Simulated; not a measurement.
## LuBi (Fm-3m): phonon-mediated transition temperature

Wanted: λ, ω_log and Tc of LuBi (Fm-3m). The cell shown first is a relaxed one, from steps not shown here.

Main program and level: unnamed code; DFT PBEsol, scalar-relativistic, plane waves, PAW; PAW set soft_1.

## (1) The cell after earlier relaxation steps

The structure is cubic, space group Fm-3m (No. 225). The conventional cell has a = 6.135 Å, b = 6.135 Å, c = 6.135 Å, α = 90.00°, β = 90.00°, γ = 90.00°. Nearest to Lu lie 6 Bi at 3.07 Å. Nearest to Bi lie 6 Lu at 3.07 Å. Farther neighbours are not listed.

## (2) Electron–phonon run: q 4×4×4, k 12×12×12, scattering 16×16×16

The run that gives the couplings also evaluates McMillan's and Allen and Dynes's formulas and, where asked, the Eliashberg equations, over a range of μ*.

File input.yaml:

```yaml
crystal:
  lattice:
    - [0.0, 3.0674092755, 3.0674092755]
    - [3.0674092755, 0.0, 3.0674092755]
    - [3.0674092755, 3.0674092755, 0.0]
  atoms:
    - { symbol: Lu, position: [0.5, 0.5, 0.5] }
    - { symbol: Bi, position: [0.0, 0.0, 0.0] }
kpoints:
  mp_grid: { grid: [12, 12, 12] }
hamiltonian:
  xc: pbesol
  pseudopotentials: { kind: paw, paw: { folder: soft_1 }, xc_functional: pbe }
scf:
  occupations: { method: methfessel_paxton, width: 0.2 }
output:
  eigenvalues: true
phonons:
  method: dfpt
  qmesh: [4, 4, 4]
  temperatures: { t_max: 1000, t_step: 50 }
  qpath:
    path:
      - [[0.0, 0.0, 0.0], [0.5, 0.0, 0.5], [0.625, 0.25, 0.625]]
      - [[0.375, 0.375, 0.75], [0.0, 0.0, 0.0], [0.5, 0.5, 0.5], [0.5, 0.25, 0.75], [0.5, 0.0, 0.5]]
    npoints: 6
  electrical_resistivity:
    mesh: [16, 16, 16]
    temperatures: [20.0, 50.0, 80.0, 100.0, 150.0, 200.0, 273.0, 300.0, 400.0, 500.0, 600.0, 800.0]
  superconductivity: { mesh: [16, 16, 16] }
```

On the command line:

```sh
$ dft run input.yaml --threads 16 --pin off --max-ram 92160MiB --backend cuda --events-out ev --progress --plain --runs-dir out --max-vram 78GiB
```

Numbers of over 12 decimals in the logs are rounded to 6 here.

What it wrote:

```text
Engine: dft, aarch64-unknown-linux-gnu
Pseudopotentials: kind: paw
Pseudopotential: Lu, paw, valence charge 25, recommended cutoff 420 eV (normal), soft_1/Lu.paw
Pseudopotential: Bi, paw, valence charge 15, recommended cutoff 420 eV (normal), soft_1/Bi.paw
Functional definition: PBEsol
  exchange = pbesol_x
  correlation = pbesol_c
[...]
Crystal: 2 atoms, lattice volume = 57.723 Å³
Basis set: ecut = 420 eV, 1139 PW (Γ), exchange–correlation on 60×60×60 points (8 copies of the dense FFT grid, shifted against one another)
Bands: 24, of which v1, the nominal top of the filled ones, is band 20 counted from 1 (19 counted from 0)
Symmetry: 48 space group operations
k-points: 72 of 1728
Non-local potential: Lu, projectors of the file, l = 0: 3, l = 1: 2, l = 2: 2, l = 3: 3
Non-local potential: Bi, projectors of the file, l = 0: 2, l = 1: 2, l = 2: 2, l = 3: 1
PAW form: soft (Blöchl's): semilocal exchange-correlation on the pseudo side does not see the compensation charge
PAW frozen core: Lu, regenerated for the run's functional, and the local potential with it (the file was generated under x = pbe(κ = 0.804, μ = 0.219515), c = pbe(β = 0.066725))
PAW frozen core: Bi, regenerated for the run's functional, and the local potential with it (the file was generated under x = pbe(κ = 0.804, μ = 0.219515), c = pbe(β = 0.066725))
PAW one-centre angular grid: Lu, 590 points (default); XC on 64 Gauss nodes
PAW one-centre angular grid: Bi, 590 points (default); XC on 64 Gauss nodes
Initial density: superposition of atomic densities (chi_scale 0.1, normalization cell, long waves kept (reshape's long-wave potential 0.00 eV rms))
Initial wavefunctions: pseudopotential atomic-orbital guess
[...]
Functional: x = pbesol(κ = 0.804, μ = 0.123457), c = pbesol(β = 0.046)
SCF iter   1: F=—  HF=-26858.664461 eV  |F-HF|=—  |Δ(HF+E_count)|=         —  Δρ=4.86e-2  dr2=1.74e0  ethr=3.10e-3  ⟨swp⟩=5.0  Hψ=8538  notcnv=0
preconditioner: auto → Kerker (q_TF=auto, 2.567 Å⁻¹)  [metal: Δε(μ)=0.031 eV  Ē_g=15.872 eV  σ=0.200 eV  W_gap=0.13  n_scr=14 (ndim 8)  ℏωp=30.1 eV  f_vac=0.000  D(μ)=0.49/eV (n_scr^D=0)]
SCF iter   2: F=—  HF=-26858.226783 eV  |F-HF|=—  |Δ(HF+E_count)|=   4.38e-1  S|Δr|=    0.00e0  Δρ=2.16e-2  dr2=3.55e-1  ethr=3.10e-3  ⟨swp⟩=3.9  Hψ=4241  notcnv=0
[...]
SCF iter  12: F=-26858.081647 eV  HF=-26858.081647 eV  |F-HF|=7.28e-12  |Δ(HF+E_count)|=  1.46e-11  S|Δr|=    0.00e0  Δρ=5.92e-8  dr2=1.71e-12  ethr=1.00e-12  ⟨swp⟩=8.3  Hψ=12661  notcnv=0
SCF 1 converged in 12 iterations: F = -26858.081647 eV  dr2 = 1.71e-12
  greatest PAW one-centre occupation: 0.998 electrons in one spin orbital (limit 2), on the Lu atom at site 0 (counted from 0), in its partial waves of l = 0
[...]
iter 1 solved again at ethr=9.94e-9 eV; its pass at ethr=3.10e-3 eV (dr2=3.98e-6 eV) is discarded
SCF iter   1: F=—  HF=-26858.081637 eV  |F-HF|=—  |Δ(HF+E_count)|=         —  Δρ=4.15e-7  dr2=4.21e-11  ethr=9.94e-9  ⟨swp⟩=5.4  Hψ=17412  notcnv=0
eigensolver tolerance schedule: the retry pair's looser diagonalisation over-reported the residual by 94516.26 of it (diagonalisation noise at 0.43 of the residual, at the tolerance the schedule requests for it); recorded, not acted on — ethr = c·dr2/N_el stays at c = 1.0e-1
preconditioner: auto → none  [insulator: Δε(μ)=0.153 eV  Ē_g=15.760 eV  σ=0.200 eV  W_gap=0.56  n_scr=14 (ndim 8)  ℏωp=30.1 eV  f_vac=0.000  D(μ)=0.26/eV (n_scr^D=0)  ε∞_Penn≈4.7]
SCF iter   2: F=—  HF=-26858.081647 eV  |F-HF|=—  |Δ(HF+E_count)|=   1.01e-5  S|Δr|=    0.00e0  Δρ=2.64e-7  dr2=1.72e-11  ethr=1.00e-12  ⟨swp⟩=4.6  Hψ=6320  notcnv=0
SCF iter   3: F=-26858.081647 eV  HF=-26858.081647 eV  |F-HF|=0.00e0  |Δ(HF+E_count)|=  5.09e-11  S|Δr|=    0.00e0  Δρ=1.55e-7  dr2=5.51e-12  ethr=1.00e-12  ⟨swp⟩=6.1  Hψ=7755  notcnv=0
SCF 2 converged in 3 iterations: F = -26858.081647 eV  dr2 = 5.51e-12
phonons: the bands overlap, so this run is a metal and interpolates without the dipole-dipole term. If the crystal is really an insulator or semiconductor, its LO-TO splitting is missing
[...]
NSCF: frozen V_eff on 72 k-points, pencils in batches of 32, up to order 96
[...]
NSCF: frozen V_eff on 72 k-points
[...]
SCF 3 converged in 12 iterations: F = -26858.081647 eV  dr2 = 1.72e-12
[...]
SCF converged after 12 iterations
[...]
mean free path at 50 K (of a tensor a third of its trace): 347 nm by what each carries, 276 by the Fermi surface alone
  Hall coefficient in a weak field at 50 K (a third of the trace): 2.392e-9 m³/C (as a tensor it moves by 8.1 % between the two finest meshes); by each state's relaxation time: 1.564e-9 m³/C; by a constant relaxation time: 7.703e-10 m³/C
  mean free path at 80 K (of a tensor a third of its trace): 135 nm by what each carries, 115 by the Fermi surface alone
  Hall coefficient in a weak field at 80 K (a third of the trace): 1.808e-9 m³/C (as a tensor it moves by 9.1 % between the two finest meshes); by each state's relaxation time: 1.152e-9 m³/C; by a constant relaxation time: 7.870e-10 m³/C
  mean free path at 100 K (of a tensor a third of its trace): 95.5 nm by what each carries, 82.6 by the Fermi surface alone
  Hall coefficient in a weak field at 100 K (a third of the trace): 1.668e-9 m³/C (as a tensor it moves by 9.5 % between the two finest meshes); by each state's relaxation time: 1.053e-9 m³/C; by a constant relaxation time: 7.972e-10 m³/C
  mean free path at 150 K (of a tensor a third of its trace): 56.4 nm by what each carries, 49.6 by the Fermi surface alone
  Hall coefficient in a weak field at 150 K (a third of the trace): 1.557e-9 m³/C (as a tensor it moves by 10.2 % between the two finest meshes); by each state's relaxation time: 9.782e-10 m³/C; by a constant relaxation time: 8.164e-10 m³/C
  mean free path at 200 K (of a tensor a third of its trace): 40.6 nm by what each carries, 35.8 by the Fermi surface alone
  Hall coefficient in a weak field at 200 K (a third of the trace): 1.534e-9 m³/C (as a tensor it moves by 10.7 % between the two finest meshes); by each state's relaxation time: 9.658e-10 m³/C; by a constant relaxation time: 8.275e-10 m³/C
  mean free path at 273 K (of a tensor a third of its trace): 29.0 nm by what each carries, 25.6 by the Fermi surface alone
  Hall coefficient in a weak field at 273 K (a third of the trace): 1.525e-9 m³/C (as a tensor it moves by 10.4 % between the two finest meshes); by each state's relaxation time: 9.649e-10 m³/C; by a constant relaxation time: 8.343e-10 m³/C
  mean free path at 300 K (of a tensor a third of its trace): 26.3 nm by what each carries, 23.2 by the Fermi surface alone
  Hall coefficient in a weak field at 300 K (a third of the trace): 1.525e-9 m³/C (as a tensor it moves by 10.0 % between the two finest meshes); by each state's relaxation time: 9.657e-10 m³/C; by a constant relaxation time: 8.353e-10 m³/C
  mean free path at 400 K (of a tensor a third of its trace): 19.5 nm by what each carries, 17.2 by the Fermi surface alone
  Hall coefficient in a weak field at 400 K (a third of the trace): 1.524e-9 m³/C (as a tensor it moves by 8.0 % between the two finest meshes); by each state's relaxation time: 9.704e-10 m³/C; by a constant relaxation time: 8.356e-10 m³/C
  mean free path at 500 K (of a tensor a third of its trace): 15.6 nm by what each carries, 13.7 by the Fermi surface alone
  Hall coefficient in a weak field at 500 K (a third of the trace): 1.527e-9 m³/C (as a tensor it moves by 5.8 % between the two finest meshes); by each state's relaxation time: 9.771e-10 m³/C; by a constant relaxation time: 8.336e-10 m³/C
  mean free path at 600 K (of a tensor a third of its trace): 12.9 nm by what each carries, 11.4 by the Fermi surface alone
  Hall coefficient in a weak field at 600 K (a third of the trace): 1.532e-9 m³/C (as a tensor it moves by 4.0 % between the two finest meshes); by each state's relaxation time: 9.861e-10 m³/C; by a constant relaxation time: 8.308e-10 m³/C
  mean free path at 800 K (of a tensor a third of its trace): 9.69 nm by what each carries, 8.59 by the Fermi surface alone
  Hall coefficient in a weak field at 800 K (a third of the trace): 1.545e-9 m³/C (as a tensor it moves by 1.8 % between the two finest meshes); by each state's relaxation time: 1.007e-9 m³/C; by a constant relaxation time: 8.240e-10 m³/C
  the resistivity times a path that all electrons share, by the Fermi surface of the deck's mesh alone (a third of the trace): 4.873e-15 Ω·m²
  not converged in the mesh (λ; λ_tr; the resistivity at 20 K by 23.45 %; the resistivity at 50 K by 43.11 %; the resistivity at 80 K by 42.00 %; the resistivity at 100 K by 40.62 %; the resistivity at 150 K by 38.55 %; the resistivity at 200 K by 37.60 %; the resistivity at 273 K by 36.82 %; the resistivity at 300 K by 36.60 %; the resistivity at 400 K by 35.91 %; the resistivity at 500 K by 35.35 %; the resistivity [...]
  vibrations of 64 cells: unjudged by the run; compare a larger repeat
  the changes of the potential over all sites missed a rigid shift's by 0.00 % (the site terms' by 0.00 %)
  at the force constants' own smearing the fine mesh and the k-points of their solves give squared frequencies that differ by 2.1 % of the larger at the most, at (0, 0, 0)
--- Superconductivity: potentials and phonons of a 4×4×4 supercell ---
           mesh         λ    ħω_log (meV)  μ* declared at (meV)
       16×16×16    0.1278          10.167               12.341
          8×8×8    0.1223          10.582               12.459
          4×4×4    0.1201          10.685               12.126
  λ by the species' shares of the modes' patterns: Lu 0.0647, Bi 0.0631
  with the Fermi level up to 16.0 meV (the hardest mode) off, states and modes as they are: density of states 0.1510 to 0.1574 /eV of one spin and cell, λ 0.1248 to 0.1302
  transition temperature on the deck's mesh (K), isotropic and anisotropic, restricted to the Fermi surface (FSR) and over the full bandwidth (FBW), and the last with the density of states resolved in a narrower window:
        μ*   McMillan   Allen–Dynes      iso. FSR      iso. FBW    aniso. FSR    aniso. FBW  narrow window
      0.08      0.000         0.000    none_found    none_found    none_found    none_found     none_found
      0.10      0.000         0.000    none_found    none_found    none_found    none_found     none_found
      0.12          -             -    none_found    none_found    none_found    none_found     none_found
      0.13          -             -    none_found    none_found    none_found    none_found     none_found
      0.14          -             -    none_found    none_found    none_found    none_found     none_found
      0.16          -             -    none_found    none_found    none_found    none_found     none_found
      0.20          -             -    none_found    none_found    none_found    none_found     none_found
  none_found: no transition down to 0.1 K
  isotope coefficients −∂ln Tc/∂ln M under μ* = 0.13, the force constants as they are, of the isotropic transitions restricted to the Fermi surface and over the full bandwidth: Lu - and -, Bi - and -
  not converged in the mesh (λ): between neighbouring meshes, the two finest first, λ moves by 4.34 % and 1.78 % and the anisotropic transition temperature over the full bandwidth at μ* = 0.13 by nothing (neither mesh has one) and nothing (neither mesh has one); converged means that the two finest part by at most 2.00 % and 5.00 %
  vibrations of 64 cells: unjudged by the run; compare a larger repeat
  the changes of the potential over all sites missed a rigid shift's by 0.00 % (the site terms' by 0.00 %)
  at the force constants' own smearing the fine mesh and the k-points of their solves give squared frequencies that differ by 2.1 % of the larger at the most, at (0, 0, 0)
```

Wall time 30 s (1 × NVIDIA GB200 with 16 threads of Arm Neoverse V2, shared host); peak memory 5.9 GiB; 3.4 min of CPU time.

The column dr2 measures how far the density is from self-consistency, as an energy; F and HF (Harris–Foulkes) agree once it is small.

Numbers from this step:

* volume per atom: 28.86 Å³/atom
* metallic on mesh: yes
* gap on the k-mesh: 0 eV
* zero-point energy: 0.03267 eV/cell
* share of imaginary modes in the plain interpolation between solved wavevectors: 0
* highest frequency, solved or plainly interpolated: 129.1 cm⁻¹
* Debye temperature (second moment): 173 K
* resistivity at 300 K: 20.98 μΩ cm
* coupling constant λ: 0.1278
* density of states at the Fermi level: 0.1545 states/eV a spin and cell
* log mean phonon energy ħω_log: 10.17 meV
* transport coupling constant λ_tr: 0.1376, 0.1376, 0.1376 (xx, yy, zz)
* Drude plasma energy: 2.784, 2.784, 2.784 eV (xx, yy, zz)
* resistivity times mean free path: 48.73, 48.73, 48.73 × 10⁻¹⁶ Ω m² (xx, yy, zz)
* second-moment phonon energy ħω₂: 12.34 meV
* coupling λ by branch: 0.0138, 0.0147, 0.0168, 0.0304, 0.0243, 0.0278 (branches by rank of frequency)

An empty cell: under 1 mK by a formula, or no transition down to the floor of the Eliashberg search. Transition temperatures:

| μ* | McMillan Tc (K) | Allen–Dynes Tc (K) |
| --- | --- | --- |
| 0.08 | - | - |
| 0.1 | - | - |
| 0.12 | - | - |
| 0.13 | - | - |
| 0.14 | - | - |
| 0.16 | - | - |
| 0.2 | - | - |

## (3) Electron–phonon run: q 4×4×4, k 16×16×16, scattering 20×20×20

The next rung changes the k mesh of the density and its response; the scattering mesh, which samples the Fermi surface.

Edit input.yaml of step 2 so:

```diff
@@ -9,3 +9,3 @@
 kpoints:
-  mp_grid: { grid: [12, 12, 12] }
+  mp_grid: { grid: [16, 16, 16] }
 hamiltonian:
@@ -27,4 +27,4 @@
   electrical_resistivity:
-    mesh: [16, 16, 16]
+    mesh: [20, 20, 20]
     temperatures: [20.0, 50.0, 80.0, 100.0, 150.0, 200.0, 273.0, 300.0, 400.0, 500.0, 600.0, 800.0]
-  superconductivity: { mesh: [16, 16, 16] }
+  superconductivity: { mesh: [20, 20, 20] }
```

What it wrote:

```text
[...]
Crystal: 2 atoms, lattice volume = 57.723 Å³
Basis set: ecut = 420 eV, 1139 PW (Γ), exchange–correlation on 60×60×60 points (8 copies of the dense FFT grid, shifted against one another)
Bands: 24, of which v1, the nominal top of the filled ones, is band 20 counted from 1 (19 counted from 0)
Symmetry: 48 space group operations
k-points: 145 of 4096
[...]
SCF iter   1: F=—  HF=-26858.665234 eV  |F-HF|=—  |Δ(HF+E_count)|=         —  Δρ=4.86e-2  dr2=1.75e0  ethr=3.10e-3  ⟨swp⟩=5.0  Hψ=17231  notcnv=0
[...]
SCF iter   2: F=—  HF=-26858.225911 eV  |F-HF|=—  |Δ(HF+E_count)|=   4.39e-1  S|Δr|=    0.00e0  Δρ=2.17e-2  dr2=3.60e-1  ethr=3.10e-3  ⟨swp⟩=3.9  Hψ=8501  notcnv=0
[...]
SCF iter  13: F=-26858.080369 eV  HF=-26858.080369 eV  |F-HF|=0.00e0  |Δ(HF+E_count)|=  3.64e-12  S|Δr|=    0.00e0  Δρ=2.12e-8  dr2=1.60e-13  ethr=1.00e-12  ⟨swp⟩=7.4  Hψ=20595  notcnv=0
SCF 1 converged in 13 iterations: F = -26858.080369 eV  dr2 = 1.60e-13
[...]
SCF iter   3: F=-26858.080369 eV  HF=-26858.080369 eV  |F-HF|=7.28e-12  |Δ(HF+E_count)|=  3.64e-11  S|Δr|=    0.00e0  Δρ=1.28e-7  dr2=3.52e-12  ethr=1.00e-12  ⟨swp⟩=6.3  Hψ=17453  notcnv=0
SCF 2 converged in 3 iterations: F = -26858.080369 eV  dr2 = 3.52e-12
[...]
NSCF: frozen V_eff on 145 k-points, pencils in batches of 32, up to order 96
[...]
NSCF: frozen V_eff on 145 k-points
[...]
SCF 3 converged in 13 iterations: F = -26858.080369 eV  dr2 = 1.61e-13
[...]
SCF converged after 13 iterations
[...]
vibrations of 64 cells: unjudged by the run; compare a larger repeat
[...]
--- Superconductivity: potentials and phonons of a 4×4×4 supercell ---
           mesh         λ    ħω_log (meV)  μ* declared at (meV)
       20×20×20    0.1261          10.078               12.279
       10×10×10    0.1166          10.355               12.343
          5×5×5    0.1073          11.043               12.491
  λ by the species' shares of the modes' patterns: Lu 0.0639, Bi 0.0623
[...]
0.08      0.000         0.000    none_found    none_found    none_found    none_found     none_found
      0.10      0.000         0.000    none_found    none_found    none_found    none_found     none_found
      0.12          -             -    none_found    none_found    none_found    none_found     none_found
      0.13          -             -    none_found    none_found    none_found    none_found     none_found
      0.14          -             -    none_found    none_found    none_found    none_found     none_found
      0.16          -             -    none_found    none_found    none_found    none_found     none_found
      0.20          -             -    none_found    none_found    none_found    none_found     none_found
  none_found: no transition down to 0.1 K
[...]
vibrations of 64 cells: unjudged by the run; compare a larger repeat
[...]
```

Elapsed: 39 s, on 1 × NVIDIA GB200 with 16 threads; peak memory 5.7 GiB; 4.5 min of CPU time.

This step gave:

- zero-point energy: 0.03266 eV/cell
- highest frequency, solved or plainly interpolated: 128.7 cm⁻¹
- resistivity at 300 K: 20.45 μΩ cm
- coupling constant λ: 0.1261
- density of states at the Fermi level: 0.153 states/eV a spin and cell
- log mean phonon energy ħω_log: 10.08 meV
- transport coupling constant λ_tr: 0.1356, 0.1356, 0.1356 (xx, yy, zz)
- Drude plasma energy: 2.792, 2.792, 2.792 eV (xx, yy, zz)
- resistivity times mean free path: 48.5, 48.5, 48.5 × 10⁻¹⁶ Ω m² (xx, yy, zz)
- second-moment phonon energy ħω₂: 12.28 meV
- coupling λ by branch: 0.0141, 0.0151, 0.0163, 0.0296, 0.025, 0.026 (branches by rank of frequency)

An empty cell: under 1 mK by a formula, or no transition down to the floor of the Eliashberg search. Transition temperatures:

| μ* | McMillan Tc (K) | Allen–Dynes Tc (K) |
| --- | --- | --- |
| 0.08 | - | - |
| 0.1 | - | - |
| 0.12 | - | - |
| 0.13 | - | - |
| 0.14 | - | - |
| 0.16 | - | - |
| 0.2 | - | - |

For the coupling constant λ, step 2 gave 0.128; this run, with k-mesh 16×16×16 and scattering mesh 20×20×20, gives 0.126.

(Part 1 of 2 ends here.)

[Logs are printed without paths, hosts, clocks, repeated set-up lines and the standing remarks that a program may print on its own settings, such as how far it seeks lower states.]

[Hosts, paths, dates, database ids (printed as entryN), source tags and the programs' standing remarks are cut or masked in the printed files.]
